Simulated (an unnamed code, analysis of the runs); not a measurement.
# A homologous series of junctions, from (GeH2)2 chain with amine ends, between Au (111) faces with adatoms, part 3 of 5

Wanted: G and thermopower along the series, and a fit against length.

unnamed code; DFT PBE, plane waves, PAW; relaxation of a junction, electrodes held but for their tips (the session's first sound run).

So far, conductance of the junction (G₀): step 3 (transmission, 86 atoms, molecule oligogermane 2, amine …) 0.0441.

## (5) Relaxing the junction, 89 atoms, molecule oligogermane 3, amine ends, units 3

This step: DFT PBE, plane waves, PAW; relaxation of a junction, electrodes held but for their tips (unnamed code).

System of this step: (GeH2)3 chain with amine ends, between Au (111) faces with adatoms. The cell holds 89 atoms: 74 Au, 2 N, 3 Ge and 10 H. Cell: a = 8.825 Å, b = 8.825 Å, c = 31.956 Å, α = 90.0°, β = 90.0°, γ = 60.0°. Electrodes: Au (111) 3x3 face with an adatom; the apex atoms were set 10.676 Å apart; the free molecule is [NH2][GeH2][GeH2][GeH2][NH2]. Regions: lower lead, 37 atoms (37 Au); bridge, 15 atoms (2 N, 3 Ge and 10 H); upper lead, 37 atoms (37 Au). The structure is stacked along c, and the current runs across the ab planes.

The bridge and the electrodes' tips relax, while 72 atoms stay at the lead's spacing, so that the ends still repeat as a lead.

File input.yaml:

```yaml
crystal:
  lattice:
    - [8.8246926292, 0.0, 0.0]
    - [4.4123463146, 7.6424079975, 0.0]
    - [0.0, 0.0, 31.955772702]
  atoms:
    - { symbol: Au, position: [0.722222222, 0.722222222, 0.0] }
    - { symbol: Au, position: [0.722222222, 0.055555556, 0.0] }
    - { symbol: Au, position: [0.722222222, 0.388888889, 0.0] }
    - { symbol: Au, position: [0.055555556, 0.722222222, 0.0] }
    - { symbol: Au, position: [0.055555556, 0.055555556, 0.0] }
    - { symbol: Au, position: [0.055555556, 0.388888889, 0.0] }
    - { symbol: Au, position: [0.388888889, 0.722222222, 0.0] }
    - { symbol: Au, position: [0.388888889, 0.055555556, 0.0] }
    - { symbol: Au, position: [0.388888889, 0.388888889, 0.0] }
    - { symbol: Au, position: [0.833333333, 0.833333333, 0.075159413] }
    - { symbol: Au, position: [0.833333333, 0.166666667, 0.075159413] }
    - { symbol: Au, position: [0.833333333, 0.5, 0.075159413] }
    - { symbol: Au, position: [0.166666667, 0.833333333, 0.075159413] }
    - { symbol: Au, position: [0.166666667, 0.166666667, 0.075159413] }
    - { symbol: Au, position: [0.166666667, 0.5, 0.075159413] }
    - { symbol: Au, position: [0.5, 0.833333333, 0.075159413] }
    - { symbol: Au, position: [0.5, 0.166666667, 0.075159413] }
    - { symbol: Au, position: [0.5, 0.5, 0.075159413] }
    - { symbol: Au, position: [0.944444444, 0.944444444, 0.150318826] }
    - { symbol: Au, position: [0.944444444, 0.277777778, 0.150318826] }
    - { symbol: Au, position: [0.944444444, 0.611111111, 0.150318826] }
    - { symbol: Au, position: [0.277777778, 0.944444444, 0.150318826] }
    - { symbol: Au, position: [0.277777778, 0.277777778, 0.150318826] }
    - { symbol: Au, position: [0.277777778, 0.611111111, 0.150318826] }
    - { symbol: Au, position: [0.611111111, 0.944444444, 0.150318826] }
    - { symbol: Au, position: [0.611111111, 0.277777778, 0.150318826] }
    - { symbol: Au, position: [0.611111111, 0.611111111, 0.150318826] }
    - { symbol: Au, position: [0.055555556, 0.055555556, 0.225478239] }
    - { symbol: Au, position: [0.055555556, 0.388888889, 0.225478239] }
    - { symbol: Au, position: [0.055555556, 0.722222222, 0.225478239] }
    - { symbol: Au, position: [0.388888889, 0.055555556, 0.225478239] }
    - { symbol: Au, position: [0.388888889, 0.388888889, 0.225478239] }
    - { symbol: Au, position: [0.388888889, 0.722222222, 0.225478239] }
    - { symbol: Au, position: [0.722222222, 0.055555556, 0.225478239] }
    - { symbol: Au, position: [0.722222222, 0.388888889, 0.225478239] }
    - { symbol: Au, position: [0.722222222, 0.722222222, 0.225478239] }
    - { symbol: Au, position: [0.5, 0.5, 0.295376493] }
    - { symbol: "N", position: [0.364671536, 0.500000844, 0.353749945] }
    - { symbol: Ge, position: [0.486432391, 0.500000924, 0.401413207] }
    - { symbol: Ge, position: [0.329311574, 0.500001307, 0.462420299] }
    - { symbol: Ge, position: [0.486432762, 0.500000417, 0.523427369] }
    - { symbol: "N", position: [0.364672294, 0.49999945, 0.571090631] }
    - { symbol: H, position: [0.239671925, 0.609661435, 0.355950761] }
    - { symbol: H, position: [0.349331868, 0.39034067, 0.355950829] }
    - { symbol: H, position: [0.670515219, 0.334271603, 0.401549612] }
    - { symbol: H, position: [0.504786558, 0.665729896, 0.401549524] }
    - { symbol: H, position: [0.311025191, 0.334233684, 0.462420247] }
    - { symbol: H, position: [0.145258213, 0.665769868, 0.462420361] }
    - { symbol: H, position: [0.670515681, 0.334271075, 0.523290835] }
    - { symbol: H, position: [0.504785958, 0.665729918, 0.523291187] }
    - { symbol: H, position: [0.239672302, 0.609659396, 0.568889824] }
    - { symbol: H, position: [0.349333679, 0.390338634, 0.568889732] }
    - { symbol: Au, position: [0.5, 0.5, 0.629464094] }
    - { symbol: Au, position: [0.277777778, 0.277777778, 0.699362348] }
    - { symbol: Au, position: [0.277777778, 0.611111111, 0.699362348] }
    - { symbol: Au, position: [0.277777778, 0.944444444, 0.699362348] }
    - { symbol: Au, position: [0.611111111, 0.277777778, 0.699362348] }
    - { symbol: Au, position: [0.611111111, 0.611111111, 0.699362348] }
    - { symbol: Au, position: [0.611111111, 0.944444444, 0.699362348] }
    - { symbol: Au, position: [0.944444444, 0.277777778, 0.699362348] }
    - { symbol: Au, position: [0.944444444, 0.611111111, 0.699362348] }
    - { symbol: Au, position: [0.944444444, 0.944444444, 0.699362348] }
    - { symbol: Au, position: [0.388888889, 0.388888889, 0.774521761] }
    - { symbol: Au, position: [0.388888889, 0.722222222, 0.774521761] }
    - { symbol: Au, position: [0.388888889, 0.055555556, 0.774521761] }
    - { symbol: Au, position: [0.722222222, 0.388888889, 0.774521761] }
    - { symbol: Au, position: [0.722222222, 0.722222222, 0.774521761] }
    - { symbol: Au, position: [0.722222222, 0.055555556, 0.774521761] }
    - { symbol: Au, position: [0.055555556, 0.388888889, 0.774521761] }
    - { symbol: Au, position: [0.055555556, 0.722222222, 0.774521761] }
    - { symbol: Au, position: [0.055555556, 0.055555556, 0.774521761] }
    - { symbol: Au, position: [0.5, 0.5, 0.849681174] }
    - { symbol: Au, position: [0.5, 0.833333333, 0.849681174] }
    - { symbol: Au, position: [0.5, 0.166666667, 0.849681174] }
    - { symbol: Au, position: [0.833333333, 0.5, 0.849681174] }
    - { symbol: Au, position: [0.833333333, 0.833333333, 0.849681174] }
    - { symbol: Au, position: [0.833333333, 0.166666667, 0.849681174] }
    - { symbol: Au, position: [0.166666667, 0.5, 0.849681174] }
    - { symbol: Au, position: [0.166666667, 0.833333333, 0.849681174] }
    - { symbol: Au, position: [0.166666667, 0.166666667, 0.849681174] }
    - { symbol: Au, position: [0.611111111, 0.611111111, 0.924840587] }
    - { symbol: Au, position: [0.611111111, 0.944444444, 0.924840587] }
    - { symbol: Au, position: [0.611111111, 0.277777778, 0.924840587] }
    - { symbol: Au, position: [0.944444444, 0.611111111, 0.924840587] }
    - { symbol: Au, position: [0.944444444, 0.944444444, 0.924840587] }
    - { symbol: Au, position: [0.944444444, 0.277777778, 0.924840587] }
    - { symbol: Au, position: [0.277777778, 0.611111111, 0.924840587] }
    - { symbol: Au, position: [0.277777778, 0.944444444, 0.924840587] }
    - { symbol: Au, position: [0.277777778, 0.277777778, 0.924840587] }
kpoints:
  mp_grid: { grid: [2, 2, 1] }
scf:
  occupations: { method: fermi_dirac, width: 0.1 }
hamiltonian:
  xc: pbe
relax:
  constraints:
    - { sites: [0, 1, 2, 3, 4, 5, 6, 7, 8, 9, 10, 11, 12, 13, 14, 15, 16, 17, 18, 19, 20, 21, 22, 23, 24, 25, 26, 27, 28, 29, 30, 31, 32, 33, 34, 35, 53, 54, 55, 56, 57, 58, 59, 60, 61, 62, 63, 64, 65, 66, 67, 68, 69, 70, 71, 72, 73, 74, 75, 76, 77, 78, 79, 80, 81, 82, 83, 84, 85, 86, 87, 88] }
  f_tol: 0.05
  max_steps: 35
```

The run is started by

```console
dft run input.yaml --threads 16 --pin off --max-ram 61440MiB --backend cuda --events-out ev --progress --plain --runs-dir out --max-vram 78GiB
```

Numbers of over 12 decimals in the logs are rounded to 6 here.

The log of the run:

```text
[...]
SCF 1 converged in 7 iterations: F = -986853.364511 eV  dr2 = 1.66e-5
[...]
SCF 2 converged in 6 iterations: F = -986853.602336 eV  dr2 = 3.75e-6
[...]
SCF 3 converged in 5 iterations: F = -986853.672002 eV  dr2 = 4.05e-6
[...]
SCF 4 converged in 5 iterations: F = -986853.685599 eV  dr2 = 4.38e-6
[...]
SCF 5 converged in 7 iterations: F = -986853.690099 eV  dr2 = 2.02e-8
[...]
- { symbol: H, position: [0.135421, 0.663084, 0.464782] }
    - { symbol: H, position: [0.672826, 0.326604, 0.523728] }
    - { symbol: H, position: [0.494587, 0.656822, 0.528983] }
    - { symbol: H, position: [0.257758, 0.554511, 0.577708] }
    - { symbol: H, position: [0.401487, 0.344433, 0.578784] }
    - { symbol: Au, position: [0.506064, 0.509757, 0.632258] }
[...]
- { symbol: Au, position: [0.944444, 0.277778, 0.924841] }
    - { symbol: Au, position: [0.277778, 0.611111, 0.924841] }
    - { symbol: Au, position: [0.277778, 0.944444, 0.924841] }
    - { symbol: Au, position: [0.277778, 0.277778, 0.924841] }
[key lines of the parts left out:]
SCF converged after 6 iterations
```

Elapsed: 18 s, on 1 × NVIDIA GB200 with 16 threads of Arm Neoverse V2, shared host; peak memory 1.9 GiB; 48 s of CPU time.

Step by step:

```tsv
step	energy less that of the first step (eV)	largest force component (eV/Å)
1	0.0000	1.0220
2	-0.2378	0.6539
3	-0.3075	0.2707
4	-0.3211	0.0524
5	-0.3256	0.0292
6	-0.3279	0.0603
7	-0.3298	0.0809
8	-0.3302	0.1550
9	-0.3326	0.0555
10	-0.3332	0.0048
```

The atoms that moved most (Å):

```tsv
atom	dx	dy	dz	length
H52	0.258	-0.351	0.316	0.538
H43	0.258	0.351	-0.316	0.538
H44	-0.084	0.421	-0.282	0.514
H51	-0.084	-0.421	0.282	0.514
N42	0.059	-0.262	0.135	0.301
N38	0.059	0.262	-0.135	0.301
H45	-0.129	0.068	-0.182	0.233
H50	-0.129	-0.068	0.182	0.233
```

The largest force component on a free atom ends at 0.005 eV/Å, under the limit of 0.05. The apex atoms end 10.86 Å apart, and their nearest bridge atoms lie at 2.22 Å (Au–N) and 2.22 Å (Au–N).

## (6) Transmission, 89 atoms, molecule oligogermane 3, amine ends, units 3

This step: DFT PBE, plane waves, PAW; transmission of a junction between electrodes (unnamed code).

The transmission is computed for this geometry in the same way.

File input.yaml:

```yaml
crystal:
  lattice:
    - [8.8246926292, 0.0, 0.0]
    - [4.4123463146, 7.6424079975, 0.0]
    - [0.0, 0.0, 31.955772702]
  atoms:
    - { symbol: Au, position: [0.722222222, 0.722222222, -4.0e-10] }
    - { symbol: Au, position: [0.722222222, 0.055555556, -4.0e-10] }
    - { symbol: Au, position: [0.722222222, 0.388888889, -4.0e-10] }
    - { symbol: Au, position: [0.055555556, 0.722222222, -4.0e-10] }
    - { symbol: Au, position: [0.0555555555, 0.055555556, -4.0e-10] }
    - { symbol: Au, position: [0.0555555555, 0.388888889, -4.0e-10] }
    - { symbol: Au, position: [0.388888889, 0.722222222, -4.0e-10] }
    - { symbol: Au, position: [0.3888888885, 0.055555556, -4.0e-10] }
    - { symbol: Au, position: [0.388888889, 0.388888889, -4.0e-10] }
    - { symbol: Au, position: [0.8333333335, 0.833333333, 0.0751594126] }
    - { symbol: Au, position: [0.833333333, 0.166666667, 0.0751594126] }
    - { symbol: Au, position: [0.833333333, 0.5, 0.0751594126] }
    - { symbol: Au, position: [0.166666667, 0.833333333, 0.0751594126] }
    - { symbol: Au, position: [0.1666666665, 0.166666667, 0.0751594126] }
    - { symbol: Au, position: [0.166666667, 0.5, 0.0751594126] }
    - { symbol: Au, position: [0.5, 0.833333333, 0.0751594126] }
    - { symbol: Au, position: [0.5, 0.166666667, 0.0751594126] }
    - { symbol: Au, position: [0.5, 0.5, 0.0751594126] }
    - { symbol: Au, position: [0.9444444445, 0.944444444, 0.1503188256] }
    - { symbol: Au, position: [0.944444444, 0.277777778, 0.1503188256] }
    - { symbol: Au, position: [0.9444444445, 0.611111111, 0.1503188256] }
    - { symbol: Au, position: [0.277777778, 0.944444444, 0.1503188256] }
    - { symbol: Au, position: [0.277777778, 0.277777778, 0.1503188256] }
    - { symbol: Au, position: [0.277777778, 0.611111111, 0.1503188256] }
    - { symbol: Au, position: [0.6111111115, 0.944444444, 0.1503188256] }
    - { symbol: Au, position: [0.611111111, 0.277777778, 0.1503188256] }
    - { symbol: Au, position: [0.611111111, 0.611111111, 0.1503188256] }
    - { symbol: Au, position: [0.0555555555, 0.055555556, 0.2254782386] }
    - { symbol: Au, position: [0.0555555555, 0.388888889, 0.2254782386] }
    - { symbol: Au, position: [0.055555556, 0.722222222, 0.2254782386] }
    - { symbol: Au, position: [0.3888888885, 0.055555556, 0.2254782386] }
    - { symbol: Au, position: [0.388888889, 0.388888889, 0.2254782386] }
    - { symbol: Au, position: [0.388888889, 0.722222222, 0.2254782386] }
    - { symbol: Au, position: [0.722222222, 0.055555556, 0.2254782386] }
    - { symbol: Au, position: [0.722222222, 0.388888889, 0.2254782386] }
    - { symbol: Au, position: [0.722222222, 0.722222222, 0.2254782386] }
    - { symbol: Au, position: [0.5158216833, 0.4902427397, 0.2925823003] }
    - { symbol: "N", position: [0.3541769194, 0.5343172827, 0.3495291053] }
    - { symbol: Ge, position: [0.4746566559, 0.5129375577, 0.4005593794] }
    - { symbol: Ge, position: [0.3197184687, 0.5, 0.4624202931] }
    - { symbol: Ge, position: [0.4875942137, 0.4870624423, 0.5242812067] }
    - { symbol: "N", position: [0.3884942021, 0.4656827173, 0.5753114808] }
    - { symbol: H, position: [0.2459205756, 0.6555667277, 0.3460565013] }
    - { symbol: H, position: [0.3122690257, 0.4454890735, 0.3471323404] }
    - { symbol: H, position: [0.651408998, 0.3431775471, 0.3958574095] }
    - { symbol: H, position: [0.4994291337, 0.6733964099, 0.4011123795] }
    - { symbol: H, position: [0.2985052694, 0.3369162281, 0.4600588108] }
    - { symbol: H, position: [0.1354214975, 0.6630837719, 0.4647817753] }
    - { symbol: H, position: [0.6728255436, 0.3266035901, 0.5237282067] }
    - { symbol: H, position: [0.4945865451, 0.6568224529, 0.5289831766] }
    - { symbol: H, position: [0.2577580992, 0.5545109265, 0.5777082458] }
    - { symbol: H, position: [0.4014873034, 0.3444332723, 0.5787840848] }
    - { symbol: Au, position: [0.506064423, 0.5097572603, 0.6322582858] }
    - { symbol: Au, position: [0.277777778, 0.277777778, 0.6993623476] }
    - { symbol: Au, position: [0.277777778, 0.611111111, 0.6993623476] }
    - { symbol: Au, position: [0.277777778, 0.944444444, 0.6993623476] }
    - { symbol: Au, position: [0.611111111, 0.277777778, 0.6993623476] }
    - { symbol: Au, position: [0.611111111, 0.611111111, 0.6993623476] }
    - { symbol: Au, position: [0.6111111115, 0.944444444, 0.6993623476] }
    - { symbol: Au, position: [0.944444444, 0.277777778, 0.6993623476] }
    - { symbol: Au, position: [0.9444444445, 0.611111111, 0.6993623476] }
    - { symbol: Au, position: [0.9444444445, 0.944444444, 0.6993623476] }
    - { symbol: Au, position: [0.388888889, 0.388888889, 0.7745217606] }
    - { symbol: Au, position: [0.388888889, 0.722222222, 0.7745217606] }
    - { symbol: Au, position: [0.3888888885, 0.055555556, 0.7745217606] }
    - { symbol: Au, position: [0.722222222, 0.388888889, 0.7745217606] }
    - { symbol: Au, position: [0.722222222, 0.722222222, 0.7745217606] }
    - { symbol: Au, position: [0.722222222, 0.055555556, 0.7745217606] }
    - { symbol: Au, position: [0.0555555555, 0.388888889, 0.7745217606] }
    - { symbol: Au, position: [0.055555556, 0.722222222, 0.7745217606] }
    - { symbol: Au, position: [0.0555555555, 0.055555556, 0.7745217606] }
    - { symbol: Au, position: [0.5, 0.5, 0.8496811736] }
    - { symbol: Au, position: [0.5, 0.833333333, 0.8496811736] }
    - { symbol: Au, position: [0.5, 0.166666667, 0.8496811736] }
    - { symbol: Au, position: [0.833333333, 0.5, 0.8496811736] }
    - { symbol: Au, position: [0.8333333335, 0.833333333, 0.8496811736] }
    - { symbol: Au, position: [0.833333333, 0.166666667, 0.8496811736] }
    - { symbol: Au, position: [0.166666667, 0.5, 0.8496811736] }
    - { symbol: Au, position: [0.166666667, 0.833333333, 0.8496811736] }
    - { symbol: Au, position: [0.1666666665, 0.166666667, 0.8496811736] }
    - { symbol: Au, position: [0.611111111, 0.611111111, 0.9248405866] }
    - { symbol: Au, position: [0.6111111115, 0.944444444, 0.9248405866] }
    - { symbol: Au, position: [0.611111111, 0.277777778, 0.9248405866] }
    - { symbol: Au, position: [0.9444444445, 0.611111111, 0.9248405866] }
    - { symbol: Au, position: [0.9444444445, 0.944444444, 0.9248405866] }
    - { symbol: Au, position: [0.944444444, 0.277777778, 0.9248405866] }
    - { symbol: Au, position: [0.277777778, 0.611111111, 0.9248405866] }
    - { symbol: Au, position: [0.277777778, 0.944444444, 0.9248405866] }
    - { symbol: Au, position: [0.277777778, 0.277777778, 0.9248405866] }
kpoints:
  mp_grid: { grid: [4, 4, 1] }
scf:
  occupations: { method: fermi_dirac, width: 0.1 }
hamiltonian:
  xc: pbe
output:
  transmission: { leads: [[80, 0]], e_range: [-0.7, 0.7], de: 0.035, kmesh: [4, 4] }
  dos: { projected: true, e_range: [-5, 4] }
  write_potential: true
  write_density: true
  volumetric_format: npy
```

The log of the run:

```text
[...]
Crystal: 89 atoms, lattice volume = 2155.158 Å³
Basis set: ecut = 420 eV, 42161 PW (Γ)
Bands: 881, of which v1, the nominal top of the filled ones, is band 734 counted from 1 (733 counted from 0)
Symmetry: 2 space group operations
[...]
k-points: 7 of 16 (time reversal used)
[...]
transmission: 441 of 490 steps passed
[...]
SCF converged after 9 iterations
[...]
--- Transmission ---
  basis      : 595 plane waves across, 49 finite elements along
  points     : 10, standing for a mesh of 4 x 4
  on the GPU : 10 of these points
[...]
filled         : 0.4 meV over the level at which it is neutral
    channels       : 7.687500e0 a spin
[...]
junction   : crystal 0 to crystal 0, -0.50 to 29.05 Å
    transmission   : 2.167373e-2 a spin
[...]
resistance     : 3.9546e-1 Ω µm² beyond half of each lead's own
```

Wall time 3.2 min (1 × NVIDIA GB200 with 16 threads); peak memory 17 GiB.

The transmission, one spin by energy, zero at the Fermi level:

```tsv
energy (eV)	transmission, one spin
-0.700	0.0129
-0.665	0.0135
-0.595	0.0162
-0.560	0.0186
-0.490	0.0209
-0.455	0.0190
-0.420	0.0170
-0.350	0.0154
-0.315	0.0155
-0.280	0.0158
-0.210	0.0167
-0.175	0.0174
-0.105	0.0186
-0.070	0.0196
-0.035	0.0205
0.000	0.0217
0.035	0.0230
0.070	0.0252
0.105	0.0269
0.175	0.0352
0.210	0.0557
0.280	0.0268
0.315	0.0222
0.350	0.0211
0.420	0.0219
0.455	0.0231
0.490	0.0246
0.560	0.0287
0.595	0.0314
0.665	0.0386
0.700	0.0428
```

The conductance is 0.0219 G₀. The conductance is 0.50 times that of the last run that gave one. The lead's Hamiltonian steps by 24.5 meV, which the program lets pass, though it counts in the error estimate. The largest term of the program's error estimate is 58 %, from the k-mesh.

## (7) Conductance and thermopower from T(E), 89 atoms

This step: Landauer integrals over the computed T(E), interpolated linearly between its energies (analysis of the runs above).

T(E) held rigid; rough near sharp steps of T(E). Table of conductance at 300 K by shift of the leads' level:

```tsv
shift of the leads' level (eV)	conductance at 300 K (G₀)
-0.350	0.0159
-0.300	0.0158
-0.250	0.0163
-0.200	0.0170
-0.150	0.0179
-0.100	0.0189
-0.050	0.0203
0.000	0.0220
0.050	0.0243
0.100	0.0278
0.150	0.0337
0.200	0.0405
0.250	0.0368
0.300	0.0274
0.350	0.0228
```

The thermopower is -13.6 μV/K. The Lorenz ratio is 1.04, where the Wiedemann-Franz law gives 1. These values rest on a semilocal level alignment and on the mesh across the current. Moving the level by up to 0.1 eV either way gives -24 to -9.2 μV/K.

(Continued in part 4 of 5.)

[Logs are printed without paths, hosts, clocks, repeated set-up lines and the standing remarks that a program may print on its own settings, such as how far it seeks lower states.]

[Hosts, paths, dates, database ids (printed as entryN), source tags and the programs' standing remarks are cut or masked in the printed files.]
